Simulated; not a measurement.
**The stack of 2H-TaOS under 2H-WS2, shifted by two thirds of the diagonal under a gate**

Aim: charge, voltage and capacitance of the stack of 2H-TaOS under 2H-WS2, shifted by two thirds of the diagonal in a field-effect set-up.

Method: plane-wave DFT, LDA, built-in PAW.

## Step 1: Starting point

The cell holds 6 atoms: 3 S, 1 Ta, 1 O and 1 W. Its edges and angles: a = 3.181 Å, b = 3.181 Å, c = 49.994 Å, α = 90.0°, β = 90.0°, γ = 120.0°. Regions: layer 1: 2H-TaOS, 3 atoms (1 S, 1 Ta and 1 O); layer 2: 2H-WS2, 3 atoms (2 S and 1 W). Vacuum lies along c.

## Step 2: Relaxing the slab

The starting cell is a guess, so the in-plane lattice and the atoms are relaxed first, with the slab cut off from its images along the normal.

File input.yaml:

```yaml
crystal:
  lattice:
    - [3.18103, 0.0, 0.0]
    - [-1.590515, 2.7548527902, 0.0]
    - [0.0, 0.0, 49.993797039]
  atoms:
    - { symbol: S, position: [0.3333333333, 0.6666666667, 0.4050502502] }
    - { symbol: Ta, position: [0.0, 0.0, 0.4418506381], spin: 1.0 }
    - { symbol: O, position: [0.3333333333, 0.6666666667, 0.4664214] }
    - { symbol: S, position: [0.0, 0.0, 0.5254287204] }
    - { symbol: W, position: [0.6666666667, 0.3333333333, 0.5601892351] }
    - { symbol: S, position: [0.0, 0.0, 0.5949497498] }
  periodic: [true, true, false]
magnetization:
  spin_polarized: true
kpoints:
  mp_grid: { grid: [12, 12, 1] }
hamiltonian:
  xc: lda
scf:
  occupations: { method: fermi_dirac, width: 0.05 }
  convergence: { dr2_threshold: 1.0e-09 }
relax:
  f_tol: 0.004
  max_steps: 90
  cell: {}
output:
  write_potential: true
  write_density: true
  volumetric_format: npy
```

Started as:

```
dft run input.yaml --threads 4 --pin off --max-ram 12288MiB --backend cpu --events-out ev --progress --plain --runs-dir out
```

Numbers of over 12 decimals in the logs are rounded to 6 here.

What it wrote:

```text
Warning: relax.cell: scf.convergence.dr2_threshold = 1e-9 eV is looser than the 1.57891361679e-10 eV advised for a relaxation that steers and ends on the stress (1e-10 eV for each atom of the cell: 6, times the square of relax.cell.stress_2d_tol = 0.05 N/m over 19.5 Å (the atoms' height at the walk's start and 5 Å past either face), 2.565e-2 GPa, over a crystal's default 0.05). What an SCF threshold leaves in a stress goes as its square root, and in the free energy as the threshold itself, and one threshold admits the most on a small cell: [figures from the program's tests cut] Set scf.convergence.dr2_threshold to 1.57891361679e-10 eV or tighter. [rest of the remark cut]
Engine: dft, aarch64-unknown-linux-gnu
Pseudopotentials: kind: paw
Pseudopotential: S, paw, valence charge 6, recommended cutoff 420 eV (normal), S.paw
Pseudopotential: Ta, paw, valence charge 13, recommended cutoff 420 eV (normal), Ta.paw
Pseudopotential: O, paw, valence charge 6, recommended cutoff 420 eV (normal), O.paw
Pseudopotential: W, paw, valence charge 14, recommended cutoff 420 eV (normal), W.paw
Functional definition: SPW92
  exchange = slater_x
  correlation = pw_c
Crystal: 6 atoms, lattice volume = 438.109 Å³
Basis set: ecut = 420 eV, 8603 PW (Γ)
Bands: 32, of which v1, the nominal top of the filled ones, is band 26 counted from 1 (25 counted from 0)
Symmetry: 6 space group operations
Space group: P3m1 (ITA 156), of the structure as read, at distance tolerance 7.6e-5 Å
Magnetic group: BNS 156.49 (UNI 1279), of the structure as read, at distance tolerance 7.6e-5 Å
k-points: 19 of 144 (time reversal used)
Non-local potential: S, projectors of the file, l = 0: 2, l = 1: 2, l = 2: 2
Non-local potential: Ta, projectors of the file, l = 0: 3, l = 1: 2, l = 2: 2, l = 3: 1
Non-local potential: O, projectors of the file, l = 0: 2, l = 1: 2, l = 2: 1
Non-local potential: W, projectors of the file, l = 0: 3, l = 1: 2, l = 2: 2, l = 3: 1
PAW form: soft (Blöchl's): semilocal exchange-correlation on the pseudo side does not see the compensation charge
PAW frozen core: S, regenerated for the run's functional, and the local potential with it (the file was generated under x = pbe(κ = 0.804, μ = 0.219515), c = pbe(β = 0.066725))
PAW frozen core: Ta, regenerated for the run's functional, and the local potential with it (the file was generated under x = pbe(κ = 0.804, μ = 0.219515), c = pbe(β = 0.066725))
PAW frozen core: O, regenerated for the run's functional, and the local potential with it (the file was generated under x = pbe(κ = 0.804, μ = 0.219515), c = pbe(β = 0.066725))
PAW frozen core: W, regenerated for the run's functional, and the local potential with it (the file was generated under x = pbe(κ = 0.804, μ = 0.219515), c = pbe(β = 0.066725))
PAW one-centre angular grid: S, 110 points (default); XC on 64 Gauss nodes
PAW one-centre angular grid: Ta, 590 points (default); XC on 64 Gauss nodes
PAW one-centre angular grid: O, 110 points (default); XC on 64 Gauss nodes
PAW one-centre angular grid: W, 590 points (default); XC on 64 Gauss nodes
Starting moments: Σ|m| = 1 μB on 1 of 6 sites
Initial wavefunctions: pseudopotential atomic-orbital guess
Functional: x = slater, c = lda
SCF iter   1: F=—  HF=-22981.842128 eV  |F-HF|=—  |Δ(HF+E_count)|=         —  Δρ=1.98e-2 (↑1.98e-2 ↓1.82e-2)  dr2=8.08e0  dr2_m=3.82e-2  M=0.678 μB ∫|m|=0.706 μB  β_m=0.30  ethr=3.10e-3  ⟨swp⟩=12.3  Hψ=8668  notcnv=0
Mixer restart at iter 1: flushing history
preconditioner: auto → LDOS  [metal: Δε(μ)=0.037 eV  Ē_g=8.907 eV  σ=0.050 eV  W_gap=0.18  n_scr=30 (ndim 8)  ℏωp=10.5 eV  f_vac=0.731  D(μ)=2.80/eV (n_scr^D=16)]
spin=Collinear: LDOS preconditioning applied to the charge; magnetization (m = ρ↑ − ρ↓) channel mixes plain (no charge-response kernel on spin).
SCF iter   2: F=—  HF=-22980.587456 eV  |F-HF|=—  |Δ(HF+E_count)|=    1.25e0  Δρ=1.20e-2 (↑1.20e-2 ↓1.08e-2)  dr2=3.04e0  dr2_m=1.93e-2  M=0.657 μB ∫|m|=0.681 μB  β_m=0.49  ethr=3.10e-3  ⟨swp⟩=3.3  Hψ=2508  notcnv=0  defer=58
SCF iter   3: F=—  HF=-22979.954912 eV  |F-HF|=—  |Δ(HF+E_count)|=   6.33e-1  Δρ=2.74e-3 (↑2.74e-3 ↓2.40e-3)  dr2=1.11e-1  dr2_m=3.07e-3  M=0.616 μB ∫|m|=0.626 μB  β_m=0.56  ethr=3.10e-3  ⟨swp⟩=3.8  Hψ=2685  notcnv=0  defer=58
SCF iter   4: F=—  HF=-22979.957472 eV  |F-HF|=—  |Δ(HF+E_count)|=         —  Δρ=1.53e-3 (↑1.53e-3 ↓1.11e-3)  dr2=1.25e-2  dr2_m=4.86e-3  M=0.473 μB ∫|m|=0.480 μB  β_m=0.56  ethr=2.17e-4  ⟨swp⟩=3.5  Hψ=2675  notcnv=0  defer=53
SCF iter   5: F=—  HF=-22979.959992 eV  |F-HF|=—  |Δ(HF+E_count)|=   2.52e-3  Δρ=9.92e-4 (↑9.92e-4 ↓7.93e-4)  dr2=1.18e-2  dr2_m=2.47e-3  M=0.423 μB ∫|m|=0.428 μB  β_m=0.66  ethr=2.46e-5  ⟨swp⟩=3.1  Hψ=2505  notcnv=0  defer=53
SCF iter   6: F=—  HF=-22979.961824 eV  |F-HF|=—  |Δ(HF+E_count)|=   1.83e-3  Δρ=7.62e-4 (↑7.62e-4 ↓6.53e-4)  dr2=2.01e-2  dr2_m=1.43e-3  M=0.380 μB ∫|m|=0.384 μB  β_m=0.55  ethr=2.32e-5  ⟨swp⟩=2.6  Hψ=1877  notcnv=0  defer=53
SCF iter   7: F=—  HF=-22979.961394 eV  |F-HF|=—  |Δ(HF+E_count)|=   4.29e-4  Δρ=3.95e-4 (↑3.78e-4 ↓3.95e-4)  dr2=3.32e-4  dr2_m=5.17e-4  M=0.304 μB ∫|m|=0.307 μB  β_m=0.81  ethr=2.32e-5  ⟨swp⟩=2.7  Hψ=1844  notcnv=0  defer=53
SCF iter   8: F=—  HF=-22979.962506 eV  |F-HF|=—  |Δ(HF+E_count)|=   1.11e-3  Δρ=2.90e-4 (↑2.51e-4 ↓2.90e-4)  dr2=6.80e-4  dr2_m=2.62e-4  M=0.243 μB ∫|m|=0.244 μB  β_m=0.81  ethr=6.50e-7  ⟨swp⟩=3.3  Hψ=2811  notcnv=0  defer=53
SCF iter   9: F=—  HF=-22979.963209 eV  |F-HF|=—  |Δ(HF+E_count)|=   7.03e-4  Δρ=2.19e-4 (↑1.78e-4 ↓2.19e-4)  dr2=8.59e-4  dr2_m=7.60e-5  M=0.157 μB ∫|m|=0.158 μB  β_m=0.71  ethr=6.50e-7  ⟨swp⟩=3.1  Hψ=2591  notcnv=0  defer=53
SCF iter  10: F=—  HF=-22979.963227 eV  |F-HF|=—  |Δ(HF+E_count)|=   1.72e-5  Δρ=1.24e-4 (↑1.11e-4 ↓1.24e-4)  dr2=1.08e-4  dr2_m=3.97e-5  M=0.114 μB ∫|m|=0.114 μB  β_m=0.85  ethr=6.50e-7  ⟨swp⟩=3.3  Hψ=2674  notcnv=0  defer=52
SCF iter  11: F=—  HF=-22979.963407 eV  |F-HF|=—  |Δ(HF+E_count)|=   1.80e-4  Δρ=6.15e-5 (↑6.15e-5 ↓6.15e-5)  dr2=5.23e-5  dr2_m=6.91e-6  M=0.052 μB ∫|m|=0.052 μB  β_m=0.83  ethr=2.12e-7  ⟨swp⟩=3.2  Hψ=2598  notcnv=0  defer=52
SCF iter  12: F=—  HF=-22979.963461 eV  |F-HF|=—  |Δ(HF+E_count)|=   5.39e-5  Δρ=3.73e-5 (↑3.73e-5 ↓3.67e-5)  dr2=4.66e-5  dr2_m=1.45e-6  M=0.023 μB ∫|m|=0.023 μB  β_m=0.72  ethr=1.03e-7  ⟨swp⟩=3.4  Hψ=2904  notcnv=0  defer=52
SCF iter  13: F=—  HF=-22979.963478 eV  |F-HF|=—  |Δ(HF+E_count)|=   1.68e-5  Δρ=1.56e-5 (↑1.34e-5 ↓1.56e-5)  dr2=6.06e-6  dr2_m=1.17e-7  M=0.005 μB ∫|m|=0.005 μB  β_m=0.68  ethr=9.13e-8  ⟨swp⟩=2.7  Hψ=2220  notcnv=0  defer=52
[...]
relax step   6: F+E_penalty+E_count = -22981.54503981 eV  Δ(F+E_penalty+E_count) = -6.780e-4 eV  max|allowed force component| = 2.832e-3 eV/Å  Δτ_max = 0.0281 Å  P = -0.009 N/m  Ω = 419.198 Å³  energy of the carried Pulay correction = +5.247e-3 eV  fix = [c, alpha, beta]  reactions: c -0.000 N/m  (12 SCF iters, accepted)
[...]
relax step   7: F+E_penalty+E_count = -22981.54094371 eV  Δ(F+E_penalty+E_count) = +4.096e-3 eV  max|allowed force component| = 1.993e-3 eV/Å  Δτ_max = 0.0000 Å  P = -0.101 N/m  Ω = 419.198 Å³  fix = [c, alpha, beta]  reactions: c -0.000 N/m  stress off target by 1.01e-1 N/m on what of the cell is left free  SCF on the basis re-selected at this cell (its energy is not comparable with the rows above)  (8 SCF iters)
[...]
relax step   8: F+E_penalty+E_count = -22981.54101346 eV  Δ(F+E_penalty+E_count) = -6.975e-5 eV  max|allowed force component| = 1.492e-3 eV/Å  Δτ_max = 0.0006 Å  P = -0.001 N/m  Ω = 418.996 Å³  energy of the carried Pulay correction = +5.659e-5 eV  fix = [c, alpha, beta]  reactions: c -0.000 N/m  (8 SCF iters, accepted)
iter 1 solved again at ethr=1.52e-7 eV; its pass at ethr=3.10e-3 eV (dr2=7.76e-5 eV) is discarded
SCF iter   1: F=—  HF=-22981.541088 eV  |F-HF|=—  |Δ(HF+E_count)|=         —  Δρ=6.25e-7 (↑6.25e-7 ↓5.93e-7)  dr2=2.96e-9  dr2_m=4.32e-11  M=0.000 μB ∫|m|=0.000 μB  β_m=0.65  ethr=1.52e-7  ⟨swp⟩=7.3  Hψ=16608  notcnv=0
eigensolver tolerance schedule: the retry pair's looser diagonalisation over-reported the residual by 26189.00 of it (diagonalisation noise at an unbounded share of the residual, at the tolerance the schedule requests for it); recorded, not acted on — ethr = c·dr2/N_el stays at c = 1.0e-1
preconditioner: auto → LDOS  [metal: Δε(μ)=0.070 eV  Ē_g=9.287 eV  σ=0.050 eV  W_gap=0.32  n_scr=28 (ndim 8)  ℏωp=10.7 eV  f_vac=0.753  D(μ)=3.76/eV (n_scr^D=20)]
spin=Collinear: LDOS preconditioning applied to the charge; magnetization (m = ρ↑ − ρ↓) channel mixes plain (no charge-response kernel on spin).
SCF iter   2: F=—  HF=-22981.540966 eV  |F-HF|=—  |Δ(HF+E_count)|=   1.21e-4  Δρ=3.38e-7 (↑3.18e-7 ↓3.38e-7)  dr2=5.07e-9  dr2_m=3.83e-11  M=0.000 μB ∫|m|=0.000 μB  β_m=0.30  ethr=5.81e-12  ⟨swp⟩=7.6  Hψ=6135  notcnv=0
SCF iter   3: F=—  HF=-22981.540966 eV  |F-HF|=—  |Δ(HF+E_count)|=  7.71e-10  Δρ=2.70e-7 (↑2.67e-7 ↓2.70e-7)  dr2=6.23e-10  dr2_m=3.85e-11  M=0.000 μB ∫|m|=0.000 μB  β_m=0.44  ethr=5.81e-12  ⟨swp⟩=2.4  Hψ=1697  notcnv=0
SCF iter   4: F=-22981.540966 eV  HF=-22981.540966 eV  |F-HF|=5.82e-11  |Δ(HF+E_count)|=  2.00e-10  Δρ=1.57e-7 (↑1.52e-7 ↓1.57e-7)  dr2=1.29e-10  dr2_m=1.44e-11  M=0.000 μB ∫|m|=0.000 μB  ethr=1.22e-12  ⟨swp⟩=14.4  Hψ=11331  notcnv=0
the starting moments were not kept: the SCF closed with an absolute magnetisation of 3.3e-4 μB, where they sum to 1 μB in size (1 site). That is at most 0.1 of that sum.
SCF 9 converged in 4 iterations: F = -22981.540966 eV  dr2 = 1.29e-10
relax step   9: F+E_penalty+E_count = -22981.54096627 eV  Δ(F+E_penalty+E_count) = +4.719e-5 eV  max|allowed force component| = 1.476e-3 eV/Å  Δτ_max = 0.0000 Å  P = -0.002 N/m  Ω = 418.996 Å³  fix = [c, alpha, beta]  reactions: c -0.000 N/m  stress off target by 1.80e-3 N/m on what of the cell is left free  SCF on the basis re-selected at this cell (its energy is not comparable with the rows above)  (4 SCF iters)
basis re-selected at this cell: Δ(F+E_penalty+E_count) = +4.719e-5 eV, ΔP = -0.001 N/m vs the last step (what re-selecting the basis moved, of the pressure what is left beyond the Pulay correction that the steps carried, after the strain that the cell walked since its last selection, with what the two solves' SCF thresholds leave and, on support functions, any second-order correction that the steps lacked; it is no m [...]
WARN: The output density's exchange-correlation potential varies sharply where the density is thin. Do not read a vacuum level from v_tot or v_xc, or from such a field of the output density. On a cell that repeats whose density bears no net charge and no dipole along the vacuum's axis use v_es (v_loc + v_h of the components); under efield.dipole_correction with no amplitude use v_es + v_field, which holds any externa [...]
SCF converged after 4 iterations
Magnetization: 0.0003 μB (25.5002 up, 25.4998 down)
Absolute magnetization: 0.0003 μB (∫|ρ↑−ρ↓|, with the PAW one-centre terms)
Spin contamination: 0.0000 ħ² per cell (⟨S²⟩ above its minimum at these occupations)
Per-site moments (μB) at R_I (Å): [(1.5711186191569926e-5, 1.003562), (9.944576200960092e-5, 0.858486), (3.786385435003047e-5, 0.858486), (1.089132366568412e-6, 0.982792), (7.241482482468655e-7, 0.982792), (3.014444639229452e-7, 0.983104)]
Free energy (F): -22981.540966 eV
Harris-Foulkes:  -22981.540966 eV  (|F-HF|=5.82e-11)
Internal energy: -22981.510792 eV  (E = F + TS)
E sigma→0 (E₀):  -22981.525879 eV
Entropy (-TS):   -0.030174 eV (-5.029 meV/atom)
Fermi energy:    -6.000643 eV
--- Per-component energies (eV) ---
  E_band       = -1236.970373
  E_kinetic    = 1320.209448
  E_local      = -258107.833139  (includes V_loc(G=0)·N_el)
  E_nonlocal   = 165.075636
  E_hartree    = 128245.513923
  E_xc         = -846.103365
  E_vxc        = -803.197052  (∫ρ·V_xc dr)
  E_paw        = -18312.472150  (= ΣΔE_a)
  E_vpaw       = -302.253175  (= ΣTr[D̂ρ^β])
  E_aug_tail   = 0.002585  (compensation charges beyond the density's cutoff)
  E_ewald      = 124552.997700
  E_core_change = 1.098570  (= ΣΔE_core)
  E_smearing   = -0.030174  (= −TS)
  E_closure    = -0.000000  (closes the sum)
  Σ components = -22981.540966   (vs F -22981.540966, Δ=0.00e0)
--- Forces (eV/Å), atoms counted from 1 ---
  atom   1  S      0.00000000    -0.00000000     0.00105778
  atom   2  Ta     0.00000000    -0.00000000    -0.00152686
  atom   3  O      0.00000000    -0.00000000     0.00047772
  atom   4  S      0.00000000     0.00000000     0.00074574
  atom   5  W      0.00000000     0.00000000    -0.00039792
  atom   6  S      0.00000000     0.00000000    -0.00065878
  max |Σ_I F_I| component: 3.02e-4 eV/Å
--- 2D stress c σ (N/m, compression-positive) ---
       -0.001802       0.000000       0.000000
        0.000000      -0.001802      -0.000000
        0.000000      -0.000000      -0.000000
  P = ½ c Tr σ = -0.0018 N/m
--- Band table (eV; the first three rows and the last of 38) ---
  k-point 0 ↑: bands = [... 22 lower, -7.1792, -7.1792, -6.1616, -4.3893, -2.9364, -2.9364, -2.7625, -2.7625, ... 2 higher]
  k-point 1 ↑: bands = [... 22 lower, -7.3089, -7.2785, -6.2058, -4.5930, -3.0965, -3.0338, -2.8794, -2.7080, ... 2 higher]
  k-point 2 ↑: bands = [... 22 lower, -7.4787, -7.3032, -6.4540, -5.1651, -3.5952, -3.1295, -3.0480, -2.7309, ... 2 higher]
  k-point 18 ↓: bands = [... 22 lower, -8.4319, -8.0380, -6.0146, -5.8472, -3.9678, -3.3983, -2.7225, -1.7423, ... 2 higher]
  the weakly bound empty levels are not read free of the cell's end (no_gap_told)
--- Relaxed structure (7 steps of the walk, 6 accepted, 2 SCFs on fresh bases) ---
  F+E_penalty+E_count = -22981.54096627 eV   max|allowed force component| = 1.476e-3 eV/Å   (the final SCF, on the basis selected at the relaxed cell)
  cell:  # Å, volume = 418.9965 Å³
    - [3.110870, -2.596455108562333e-18, 0]
    - [-1.555435, 2.694092, 0]
    - [0, 0, 49.993797039]
  atoms:
    - { symbol: S, position: [0.333333, 0.666667, 0.414768] }
    - { symbol: Ta, position: [2.5745348964089718e-18, -2.775557561562896e-17, 0.447593] }
    - { symbol: O, position: [0.333333, 0.666667, 0.468624] }
    - { symbol: S, position: [-1.869079318848674e-17, -2.7755575615628864e-17, 0.522981] }
    - { symbol: W, position: [0.666667, 0.333333, 0.554294] }
    - { symbol: S, position: [-3.653516863117633e-17, -2.7755575615628846e-17, 0.585629] }
```

Elapsed: 3.8 min, on 4 threads of Arm Neoverse V1, shared host; peak memory 1 GiB; 15 min of CPU time.

The steps of the relaxation:

```tsv
step	energy less that of the first step (eV)	largest force component (eV/Å)	volume (Å³)
1	0.0000	3.4989	438.11
2	-1.4612	0.9551	430.32
3	-1.5536	0.2134	410.72
4	-1.5809	0.0783	418.67
5	-1.5805	0.0439	419.82
6	-1.5816	0.0028	419.20
7*	-1.5775	0.0020	419.20
8	-1.5775	0.0015	419.00
9*	-1.5775	0.0015	419.00
```

Relaxation steps marked * repeat the geometry before them on a plane-wave basis chosen anew for their cell, so energy and pressure can jump there. Relaxation step 5 was tried and not accepted.

The run keeps the 6 symmetry operations that it works with, so distortions that break them were not tested.

```tsv
cell as run	before	after	change
a (Å)	3.181	3.111	-2.2 %
b (Å)	3.181	3.111	-2.2 %
```

The atoms that moved most (Å, along periodic axes as changes of fractional coordinates times the final cell, across vacuum about the mean position):

```tsv
atom	dx	dy	dz	length
S1	0.000	0.000	0.486	0.486
S6	0.000	0.000	-0.466	0.466
W5	0.000	0.000	-0.295	0.295
Ta2	0.000	0.000	0.287	0.287
S4	0.000	0.000	-0.122	0.122
O3	0.000	0.000	0.110	0.110
```

The relaxed structure:

```xyz
6
Lattice="3.1109 0.0000 0.0000 -1.5554 2.6941 0.0000 0.0000 0.0000 49.9938" Properties=species:S:1:pos:R:3
S     0.0000    1.7961   20.7358
Ta    0.0000    0.0000   22.3769
O     0.0000    1.7961   23.4283
S     0.0000    0.0000   26.1458
W     1.5554    0.8980   27.7112
S     0.0000    0.0000   29.2778
```

This step gave:

```
energy at zero smearing : -22981.5259 eV
```

The lattice constant a goes from 3.181 to 3.111 Å.

[end of part 1 of 3]

[Logs are printed without paths, hosts, clocks, repeated set-up lines and the standing remarks that a program may print on its own settings, such as how far it seeks lower states.]

[Hosts, paths, dates, database ids (printed as entryN), source tags and the programs' standing remarks are cut or masked in the printed files.]

[Maps of the electrostatic potential energy from the program leave out the sawtooth potential of an applied field or a dipole correction, so their vacuum need not be flat; planar profiles and work functions include it.]
